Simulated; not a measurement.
Consider Zr2CO2/Zr2CO2 (MXene bilayer).

The cell holds 10 atoms: 2 C, 4 Zr and 4 O. Cell: a = 3.313 Å, b = 3.313 Å, c = 44.100 Å, α = 90.0°, β = 90.0°, γ = 120.0°. Regions: layer 1 (Zr2CO2), 5 atoms (1 C, 2 Zr and 2 O); layer 2 (Zr2CO2), 5 atoms (1 C, 2 Zr and 2 O). Vacuum lies along c.

```xyz
10
Lattice="3.3135 0.0000 0.0000 -1.6567 2.8696 0.0000 0.0000 0.0000 44.1000" Properties=species:S:1:pos:R:3
C     0.0000    0.0000   19.0783
Zr    0.0000    1.9130   20.4544
Zr    1.6567    0.9565   17.7046
O     1.6567    0.9565   21.2790
O     0.0000    1.9130   16.8350
C     0.0000    0.0000   25.0217
Zr    0.0000    1.9130   26.3954
Zr    1.6567    0.9565   23.6456
O     1.6567    0.9565   27.2650
O     0.0000    1.9130   22.8210
```

The structure was relaxed with LDA. The runs that relaxed it are not among those shown.

Gaps computed with an electronic-structure code without a self-energy: LDA 0.81 eV and LDA+SOC 0.79 eV.

Question: What gap should G0W0 on LDA give (6×6×1 mesh, 388 empty bands, screening to 55 eV, PAW set soft_1 files)?

About 1.45 eV: on its mesh the run moves the gap from 0.81 eV by +0.64 eV. Bands and cutoff are finite, so the gap is not at the basis limit. The miss can reach some tenths of an eV and take either sign; the mesh is an error of its own. Here neighbouring layers have come within bonding distance, so this is no stack of separate sheets. The mesh in the plane is coarse for a sheet; gap and any exciton binding can still move on denser ones. The many-body steps are scalar-relativistic: spin-orbit coupling is not in them.

Wall times in the study that this comes from, which may hold more runs than are used here (Zr2CO2, 10 atoms, cutoff 420 eV), all on 8 threads of Arm Neoverse V2, shared host:

| run | level | k-mesh | empty bands | screening cutoff | frequencies | runs | wall time |
| --- | --- | --- | --- | --- | --- | --- | --- |
| cell relaxation | LDA | 9×9×1 | – | – | – | 3 | 30 to 42 s each |
| SCF and bands | LDA | 6×6×1 | – | – | – | 3 | 4.3 to 7.2 s each |
| SCF | LDA | 12×12×1 | – | – | – | 3 | 5 to 7.7 s each |
| G0W0 | LDA | 6×6×1 | 392 | 55 eV | contour deformation | 1 | 3.2 min |
| SCF and bands | HSE06 | 6×6×1 | – | – | – | 3 | 64 to 78 s each |
| SCF and bands | LDA, spin-orbit | 6×6×1 | – | – | – | 3 | 18 to 28 s each |
| G0W0 | LDA | 6×6×1 | 157 | 30 eV | contour deformation | 1 | 46 s |
| G0W0 | HSE06 | 6×6×1 | 182 | 33 eV | contour deformation | 1 | 3.8 min |
| G0W0 | LDA | 6×6×1 | 388 | 55 eV | contour deformation | 1 | 1.8 min |
| G0W0 | LDA | 6×6×1 | 156 | 30 eV | contour deformation | 1 | 36 s |
| G0W0 | LDA | 6×6×1 | 408 | 55 eV | contour deformation | 1 | 3.4 min |
| G0W0 | LDA | 6×6×1 | 164 | 30 eV | contour deformation | 1 | 49 s |

[Paths, hosts, dates, memory and timing lines, banners, echoed tables and standing remarks are left out of the program output.]

[Logs are printed without paths, hosts, clocks, repeated set-up lines and the standing remarks that a program may print on its own settings, such as how far it seeks lower states.]

[Runs of the session that timed out or met a known fault of the program may be left out.]

[Cells called generated may have been cut or substituted from an entry of the Crystallography Open Database or the Materials Project.]

[Hosts, paths, dates, database ids (printed as entryN), source tags and the programs' standing remarks are cut or masked in the printed files.]
